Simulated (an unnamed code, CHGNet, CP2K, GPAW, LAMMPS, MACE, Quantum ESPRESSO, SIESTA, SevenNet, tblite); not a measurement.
# SIESTA on glassy 62SiO2-21B2O3-8Na2O-8MgO (mol %) (80 atoms): settings against a plane-wave reference, part 2 of 2

How do the settings of SIESTA change the result for glassy 62SiO2-21B2O3-8Na2O-8MgO (mol %) (80 atoms)? A plane-wave run serves as the yardstick.

Program: SIESTA 5.4.2; the method stands at each step. Banners, paths, timers and routine set-up lines are dropped from the logs unmarked, and long logs keep their key lines alone; longer cuts are marked. The potentials were converted by us to PSML.

So far. Step 2 (PBE, DZP, shift 0.01 Ry, mesh 500 Ry): Forces lie 19 % from the reference's. Step 3 (PBE, SZP, shift 0.01 Ry, mesh 500 Ry): Against the first run (19 %), the force difference from the reference is 56 %, with 714 basis functions against 1016: the smaller basis costs accuracy.

**4. PBE, TZP, shift 0.01 Ry, mesh 500 Ry**

Method: Kohn-Sham DFT, PBE, PseudoDojo 0.4.1 norm-conserving pseudopotentials (converted to PSML), numerical atomic orbitals (TZP), diagonalisation.

Contents of input.fdf:

```
SystemLabel cell
NumberOfAtoms 80
NumberOfSpecies 5
%block ChemicalSpeciesLabel
  1 14 Si
  2 5 B
  3 11 Na
  4 12 Mg
  5 8 O
%endblock ChemicalSpeciesLabel
LatticeConstant 1.0 Ang
%block LatticeVectors
  9.86421 0.00000 0.00000
  0.00000 9.86421 0.00000
  0.00000 0.00000 9.86421
%endblock LatticeVectors
PAO.BasisSize TZP
PAO.EnergyShift 0.01 Ry
XC.Functional GGA
XC.Authors PBE
MeshCutoff 500 Ry
%block kgrid_Monkhorst_Pack
  1 0 0 0.0
  0 1 0 0.0
  0 0 1 0.0
%endblock kgrid_Monkhorst_Pack
SolutionMethod diagon
OccupationFunction FD
ElectronicTemperature 580 K
SCF.Mixer.Method Pulay
SCF.Mixer.Weight 0.15
SCF.Mixer.History 8
SCF.Mix Hamiltonian
MaxSCFIterations 300
SCF.DM.Tolerance 1e-04
SCF.H.Tolerance 1.0e-3 eV
WriteForces T
Write.HirshfeldPop T
Write.VoronoiPop T
Write.DM F
Write.H F
XML.Write F
AtomicCoordinatesFormat Fractional
%block AtomicCoordinatesAndAtomicSpecies
[... 80 atom lines left out: the same atoms as in the first run ...]
%endblock AtomicCoordinatesAndAtomicSpecies
```

Run with:

```console
$ OMP_NUM_THREADS=1 mpirun -np 4 siesta < input.fdf > output.txt
```

Log:

```text
Version         : 5.4.2
reinit: System Name:
reinit: System Label: cell
initatom: Reading input for the pseudopotentials and atomic orbitals ----------
Species number:   1 Atomic number:   14 Label: Si
Species number:   2 Atomic number:    5 Label: B
Species number:   3 Atomic number:   11 Label: Na
Species number:   4 Atomic number:   12 Label: Mg
Species number:   5 Atomic number:    8 Label: O
Ground state valence configuration (from tables):   3s02  3p02  3d00  4f00
Ground state valence configuration (from tables):   2s02  2p01  3d00  4f00
Ground state valence configuration (from tables):   3s01  3p00  3d00  4f00
Ground state valence configuration (from tables):   3s02  3p00  3d00  4f00
Ground state valence configuration (from tables):   2s02  2p04  3d00  4f00
[... lines left out ...]
stepf: Fermi-Dirac step function
        iscf     Eharris(eV)        E_KS(eV)     FreeEng(eV)     dDmax    Ef(eV) dHmax(eV)
[... lines left out ...]
SCF Convergence by DM+H criterion
[... lines left out ...]
SCF cycle converged after 13 iterations
[... lines left out ...]
   Max    3.442331
[... lines left out ...]
   Max    3.442331    constrained
Stress tensor Voigt[x,y,z,yz,xz,xy] (kbar):       11.15       -3.78      -28.17       -4.04        7.75        0.53
[... lines left out ...]
siesta: FreeEng =    -32850.952657
[... lines left out ...]
siesta:       Ion-ion =  -13725.179082
siesta:         Total =  -32850.952656
siesta:         Fermi =      -3.894807
siesta: Stress tensor (static) (eV/Ang**3):
siesta:     0.006962    0.000330    0.004839
siesta:     0.000330   -0.002358   -0.002524
siesta:     0.004839   -0.002524   -0.017581
siesta: Cell volume =        959.813664 Ang**3
siesta: Pressure (static):
siesta:                Solid            Molecule  Units
siesta:           0.00004711         -0.00000614  Ry/Bohr**3
siesta:           0.00432572         -0.00056371  eV/Ang**3
siesta:           6.93056347         -0.90315648  kBar
    Orbital volume contribution        =          41.322994 eV
    (Free)E + p_basis*V_orbitals       =      -32809.629663 eV
    (Free)Eharris+ p_basis*V_orbitals  =      -32809.629663 eV
Hirshfeld Atomic Populations:
Atom #   charge [q] valence [e]  Species
     1     0.433534    3.566466  Si
     2     0.484714    3.515286  Si
     3     0.474708    3.525292  Si
[...]
16     0.156815    2.843185  B
    17     0.134248    2.865752  B
    18     0.277070    2.722930  B
[...]
26     0.287132    8.712868  Na
    27     0.280484    8.719516  Na
    28     0.242550    8.757450  Na
[...]
30     0.447693    9.552307  Mg
    31     0.532896    9.467104  Mg
    32    -0.221518    6.221518  O
    33    -0.242467    6.242467  O
    34    -0.224451    6.224451  O
[...]
--------------------
 Total     0.000009
Voronoi Atomic Populations:
Atom #   charge [q] valence [e]  Species
[...]
14     0.517921    3.482079  Si
    15     0.460429    3.539571  Si
[...]
24     0.225368    2.774632  B
    25     0.246983    2.753017  B
[...]
28     0.230072    8.769928  Na
    29     0.259616    8.740384  Na
    30     0.497220    9.502780  Mg
    31     0.564417    9.435583  Mg
[...]
79    -0.231558    6.231558  O
    80    -0.274748    6.274748  O
--------------------
 Total     0.000009
```

Numbers from this run, and their distance from the reference:

```yaml
r_m_s_force_component: 0.9295 eV/Å
r_m_s_difference_of_force_components: 112.2 meV/Å
longest_difference_of_force_vectors: 413 meV/Å
force_difference_over_r_m_s_force: 12.75 %
slope_of_forces_against_the_reference_s: 1.049
correlation_of_force_components: 0.9938
spacing_of_highest_filled_and_lowest_empty_level: 1.528 eV
gap_difference: -0.2715 eV
pressure: 0.693 GPa
pressure_difference: 0.5408 GPa
```

Against the first run (19 %), the force difference from the reference is 13 %, with 1318 basis functions against 1016: the larger basis brings the forces nearer.

The run ends at a pressure of 0.69 GPa, with forces up to 3.9 eV/Å.

**5. All runs compared**

Differences are against the plane-wave reference, forces as r.m.s. over components; share is that over the reference's r.m.s. force, slope the least-squares factor from reference forces to these. Total energies of different programs have different zeros and aren't compared.

```tsv
run	Δ force, r.m.s. (meV/Å)	share (%)	slope	Δ pressure (GPa)	Δ gap (eV)
reference	-	-	-	-	-
SIESTA PBE, DZP, shift 0.01 Ry, mesh 500 Ry	167	19.0	1.063	1.60	-0.304
SIESTA PBE, SZP, shift 0.01 Ry, mesh 500 Ry (coarse)	490	55.6	1.194	8.01	-0.439
SIESTA PBE, TZP, shift 0.01 Ry, mesh 500 Ry	112	12.7	1.049	0.541	-0.272
```

Rows marked coarse were listed beforehand as settings not expected to be converged; some can still land near the reference.

Mean charges by element (e), by run and scheme:

```tsv
run	scheme	Si	B	Na	Mg	O
reference	Löwdin	+1.76	+0.59	+0.83	+1.65	-0.70
SIESTA PBE, DZP, shift 0.01 Ry, mesh 500 Ry	Hirshfeld	+0.44	+0.19	+0.26	+0.48	-0.21
SIESTA PBE, TZP, shift 0.01 Ry, mesh 500 Ry	Hirshfeld	+0.46	+0.20	+0.27	+0.49	-0.22
```

The reference's Löwdin charges lack the electrons that the projection spills, 0.059 e an atom on average.

**6. Results**

| Property | Result |
| --- | --- |
| nearest in forces | SIESTA PBE, TZP, shift 0.01 Ry, mesh 500 Ry, 13 % |

The PBE runs in local orbitals, coarse settings apart, differ by 13 % (SIESTA PBE, TZP, shift 0.01 Ry, mesh 500 Ry) to 19 % (SIESTA PBE, DZP, shift 0.01 Ry, mesh 500 Ry); basis, grid and potentials can all enter. Runs with settings chosen to be coarse differ by 56 % (SIESTA PBE, SZP, shift 0.01 Ry, mesh 500 Ry), their programs' other errors included. At the same functional, gaps differ from the reference's 1.80 eV by between -0.44 and -0.27 eV. In pressure, SIESTA PBE, SZP, shift 0.01 Ry, mesh 500 Ry misses by +8.0 GPa, at the same functional. Charges hang on scheme and program or settings: among these rows the mean for Si runs from +0.44 to +1.76 e. The quench rate of 50 K/ps is many orders above laboratory rates, so the cell is likely richer in defects and strain than a real sample. The network of bonds at the start is that of the classical potential that made the cell, and needn't be the one that DFT or experiment would give. The reference's stress is far from hydrostatic: its diagonal is -1.7, -0.2, 2.3 GPa, compression counted positive. The electronic-structure runs sample only Γ, in a cell whose shortest periodic width is 10 Å.

[Also dropped from logs without a mark: logging warnings of Python, and SIESTA's first energy breakdown and zero terms.]

[Logs are printed without paths, hosts, clocks, repeated set-up lines and the standing remarks that a program may print on its own settings, such as how far it seeks lower states.]

[Hosts, paths, dates, database ids (printed as entryN), source tags and the programs' standing remarks are cut or masked in the printed files.]

[This study's Quantum ESPRESSO runs used version 7.5.]
